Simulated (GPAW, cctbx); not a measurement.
## Ca2MgSn2: deformation density and structure factors from DFT

Aim: compute the bonding part of the density of Ca2MgSn2, find which reflections carry it, and see how it biases an ordinary refinement.

The cell comes from substitution in a known structure type and wasn't matched to any measured phase. All numbers below are calculated.

## 1. Find the equilibrium geometry

The density hangs on the geometry, so cell and atoms are relaxed first, with the symmetry held. The cutoff is set higher than for the density because stress converges slowly with plane waves.

Settings: GPAW 26.7.0, PBE, 570 eV, 5×5×5 k-points, Fermi–Dirac width 0.1 eV, BFGS to 0.03 eV/Å.

```text
cell
1.0
    -4.532000000    0.000000000    0.000000000
    -2.266000000   -3.102000000    4.700000000
    -2.266000000    3.102000000    4.700000000
Sn Ca Mg
2 2 1
Direct
0.500000000 0.723000000 0.277000000
0.500000000 0.277000000 0.723000000
0.196100000 0.303900000 0.303900000
0.803900000 0.696100000 0.696100000
0.000000000 0.000000000 0.000000000
```

```console
$ OMP_NUM_THREADS=1 mpirun -n 4 gpaw python run.py > gpaw.log
```

```text
BFGS:    0      -16.089209        1.553194
BFGS:    1      -16.150441        1.393202
BFGS:    2      -16.357410        0.588476
BFGS:    3      -16.384235        0.336311
...
BFGS:    9      -16.416823        0.045220
BFGS:   10      -16.416846        0.036714
BFGS:   11      -16.416951        0.028569
cell  4.6725 6.2301 6.2301  63.71 67.98 67.98
volume 145.899 A^3, largest force 0.012 eV/A, largest stress 0.16 GPa
```

After 11 steps the volume has changed by +10.4 % and the energy by -0.328 eV; the largest stress left is 0.16 GPa. It took 3.2 min on 4 cores of Intel(R) Xeon(R) Platinum 8488C (Sapphire Rapids) (shared host), peak memory 1.3 GiB.

Relaxed structure: Immm (no. 71), a = 4.6725 Å, b = 6.5763 Å, c = 9.4962 Å, α = 90.00°, β = 90.00°, γ = 90.00°.

| atom | mult. | x | y | z |
| --- | --- | --- | --- | --- |
| Sn1 | 4 | 1/2 | 0.2701 | 0 |
| Ca1 | 4 | 0 | 1/2 | 0.8001 |
| Mg1 | 2 | 0 | 0 | 0 |

## 2. Density and charge transfer

X-rays see the whole electron density, so the PAW density is rebuilt with its core regions. Subtracting spherical free atoms from the same code cancels the cores and leaves the deformation density Δρ, the part due to bonding.

Settings: PBE, 450 eV, 6×6×6 k-points, Fermi–Dirac width 0.1 eV; primitive cell of 5 atoms.

```console
$ OMP_NUM_THREADS=1 mpirun -n 4 gpaw python run.py > gpaw.log
```

```text
|iter:   1|       0s |  -16.018986 | +0.13 |       |
|iter:   2|       2s |  -16.299198 | -0.83 | -1.38 |
|iter:   3|       4s |  -16.260357 | -1.77 | -1.42 |
...
|iter:   9|      13s |  -16.207884c| -5.89 | -4.16c|
|iter:  10|      15s |  -16.207886c| -6.87 | -4.53c|
|iter:  11|      16s |  -16.207887c| -7.66c| -5.30c|
```

```text
gpts.py:43: UserWarning: Initial realspace grid (24,32,32) inconsistent with symmetries.
gpts.py:43: UserWarning: Initial realspace grid (24,32,32) inconsistent with symmetries.
gpts.py:43: UserWarning: Initial realspace grid (24,32,32) inconsistent with symmetries.
gpts.py:43: UserWarning: Initial realspace grid (24,32,32) inconsistent with symmetries.
gpts.py:70: UserWarning: Using symmetrized grid: (32,32,32).
gpts.py:70: UserWarning: Using symmetrized grid: (32,32,32).
gpts.py:70: UserWarning: Using symmetrized grid: (32,32,32).
gpts.py:70: UserWarning: Using symmetrized grid: (32,32,32).
grid (64, 64, 64)  electrons 152.000  moved by bonding 0.983 e
deformation density beyond 0.5 A of the nuclei: max 0.073, min -0.049 e/A^3
atom        x       y       z   Voronoi charge  moment
Sn1    0.5000  0.7299  0.2701     -0.249       0.00
Sn2    0.5000  0.2701  0.7299     -0.249       0.00
Ca3    0.1999  0.3001  0.3001      0.141       0.00
Ca4    0.8001  0.6999  0.6999      0.141       0.00
Mg5    0.0000  0.0000  0.0000      0.217       0.00
mean inner potential of superposed free atoms 14.870 V
total magnetic moment 0.000 muB
```

Deformation density in a plane through the shortest contact of the Sn atom at the origin, in 0.01 e/Å³ (clipped at ±99); x from -1.6 to 4.5 Å, y from 2.4 down to -2.4 Å:

```text
 -2  -1   0  -1  -2   1   2  -1  -2  -4  -3  -2   1   1  -1  -2
 -2  -3  -3  -2  -1   0   1  -1  -3  -2  -1   2   3   1   0  -1
  0   0   1   2   1   1   0   0   0   1   3   4   2   1   0   0
  1   2   4   3   2   0   0   0   1   1   2   1   0   0   0   1
  1   2   2  -1  -2  -3  -1   1   0  -1  -2  -3  -3  -2   1   3
  1   1  -2  -3   .  -2  -2   2   1  -2  -1   .  -1  -3   1   4
  1   1  -3   .   .   .  -1   3   2  -2   .   .   .  -3   1   3
  2   1  -4  -2   .  -3   0   4   2  -2  -1   .  -1  -3   1   2
  2   3   0  -4  -3  -2   2   3   1  -1  -3  -3  -2  -1   0   1
  1   3   3   1   1   1   2   1   1   0   0   1   2   1   1   0
 -4  -1   2   3   2   1   0   0   0   1   2   3   4   2   0   0
 -1  -4   0   2   1   0  -1  -1  -1   1   2   3   0  -2  -3  -1
  .  -3  -1   1   0  -1  -2  -2  -1   1   2  -1  -3  -3  -2  -2
```

Atoms in or within 0.15 Å of the plane: Sn (0.0, 0.0), Mg (2.9, 0.0) Å. Dots mark points within about 0.45 Å of a nucleus; large values next to them are atomic features.

Sn gains most (-0.25 e) and Mg loses most (+0.22 e); Sn is the most electronegative element, but the order of the others doesn't follow electronegativity. Along the shortest contact from the Sn atom at the map's origin, Sn–Mg at 2.93 Å, Δρ is +0.03 e/Å³ at the midpoint: little piles up between the atoms. At the midpoints of other shortest contacts it is +0.03 (Sn–Sn, 3.02 Å) and +0.02 (Sn–Ca, 3.36 Å) e/Å³. Point values carry grid noise of about 0.01 e/Å³. The run needed 11 iterations, 25 s.

## 3. Structure factors

The Fourier components of Δρ, added to those of the free atoms, give the static X-ray structure factors; the Mott–Bethe relation turns them into the Fourier components V of the potential that fast electrons feel.

```text
static structure factors of the conventional cell: F in electrons, V (Mott-Bethe) in volts
   h  k  l      d  |F| table  |F| free   |F| DFT   change   |V| free  |V| DFT  change %
   0  1  1  5.4064    24.151    24.162    24.414    0.252     0.850    0.734    -13.6
   0  0  2  4.7481   149.474   149.426   149.764    0.338     3.516    3.397     -3.4
   1  0  1  4.1925   139.982   139.929   140.508    0.579     3.116    2.956     -5.1
   1  1  0  3.8090    23.068    23.136    23.648    0.513     1.740    1.623     -6.7
   0  2  0  3.2881    85.650    85.602    86.267    0.665     0.685    0.572    -16.5
   1  1  2  2.9711    88.795    88.841    88.968    0.127     3.471    3.453     -0.5
   0  1  3  2.8522    45.712    45.732    45.929    0.198     2.284    2.259     -1.1
   0  2  2  2.7032   189.202   189.228   189.370    0.142     5.171    5.155     -0.3
   1  0  3  2.6207   192.845   192.866   192.412   -0.454     5.175    5.224      0.9
   1  2  1  2.5873   193.241   193.230   192.914   -0.316     5.172    5.206      0.6
   0  0  4  2.3740   193.074   193.024   192.287   -0.737     4.909    4.974      1.3
   2  0  0  2.3363   230.730   230.674   229.994   -0.681     6.287    6.345      0.9
   2  1  1  2.1446    19.401    19.437    19.579    0.141     0.475    0.465     -2.2
   0  3  1  2.1359    56.794    56.734    56.253   -0.481     1.187    1.221      2.9
```

The largest X-ray change is -0.74 e on 004, 0.4 % of |F|. For electrons V goes as (Z − F)/g², so a change of F counts against Z − F, which is small at low angle and wherever the atoms' terms cancel: |V| of 020 moves by -16.5 % (0.69 to 0.57 V) against +0.8 % in |F|. The last three rows still change by up to 0.68 e; the table stops while the angles are still low. The tabulated Hartree–Fock atoms differ from the free DFT atoms by up to 0.07 e, so the choice of reference atom matters too.

## 4. The functional ladder

The same geometry is run with other functionals, to see whether the bonding signal is larger than the spread between approximations. Free atoms are LDA for LDA and PBE otherwise. Any other changed setting is in the row's label.

```csv
run,ΔF 004 (e),ΔF 200 (e),ΔF 020 (e),q(Sn) (e),moved (e),time
PBE,-0.737,-0.681,+0.665,-0.249,0.983,25 s
LDA,-0.716,-0.665,+0.665,-0.254,0.973,24 s
RPBE,-0.745,-0.668,+0.688,-0.256,1.038,25 s
```

At the base's settings ΔF(004) spans -0.745 to -0.716 e, a spread of 4 % of the PBE value; over the three listed reflections the spread is at most 4 %, so sign and size hold across the functionals. Times are from shared hosts.

## 5. Refining ordinary atoms against data with bonding

Routine crystallography fits spherical atoms. To see the bias, intensities are simulated from tabulated atoms plus the DFT change ΔF, so that bonding alone can misfit (6688 reflections of the full sphere, merged to the counts below, to 0.45 Å, 0.5 % proportional noise plus counting noise, assumed isotropic U as listed, Δρ smeared by the mean U) and refined with cctbx over different ranges.

```
                    range  data      R1  GooF  U Sn1 (true 0.0061)  U Ca1 (true 0.0085)  U Mg1 (true 0.0098)  largest shift (Å)  Δρ max, min (e/Å³)
                 all data   974  0.0040  0.97               0.0061               0.0085               0.0098             0.0000         0.40, -0.32
 low resolution, d > 0.84   173  0.0029  1.07               0.0061               0.0086               0.0096             0.0003         0.11, -0.09
     high order, d < 0.75   741  0.0046  0.94               0.0061               0.0085               0.0098             0.0001         0.29, -0.24
occupancies free, d > 0.7   278  0.0029  1.01               0.0061               0.0086               0.0097             0.0002         0.13, -0.13
```

With all data GooF is 0.97, so at this noise the bonding hardly shows; the top residual peak lies 1.51 Å from Sn and 1.51 Å from Sn, between them. No U is off by more than 3 s.u. at low resolution. With Sn1 held at 1 and the scale free, the other occupancies refine to Ca1 1.002(0.001) and Mg1 1.000(0.003), within three s.u. of full.

## 6. Answer

Bonding moves 0.98 e in the primitive cell of Ca2MgSn2 and changes the structure factors of the conventional cell in the table above by at most 0.74 e (004, 0.4 %), and among reflections above 2 % of the strongest by up to 2.2 % (110). The shortest bond, Sn–Mg, has Δρ = +0.03 e/Å³ at its midpoint. At the base's settings ΔF(004) spans -0.745 to -0.716 e, a spread of 4 % of the PBE value; over the three listed reflections the spread is at most 4 %, so sign and size hold across the functionals. With all data GooF is 0.97, so at this noise the bonding hardly shows. Limits: static density, frozen cores, no spin–orbit coupling.

[Outputs are excerpts: Python notices, other lines and further rows are left out; steps that failed or that the build refused (PBEsol, TPSS) are not shown.]

[Logs are printed without paths, hosts, clocks, repeated set-up lines and the standing remarks that a program may print on its own settings, such as how far it seeks lower states.]
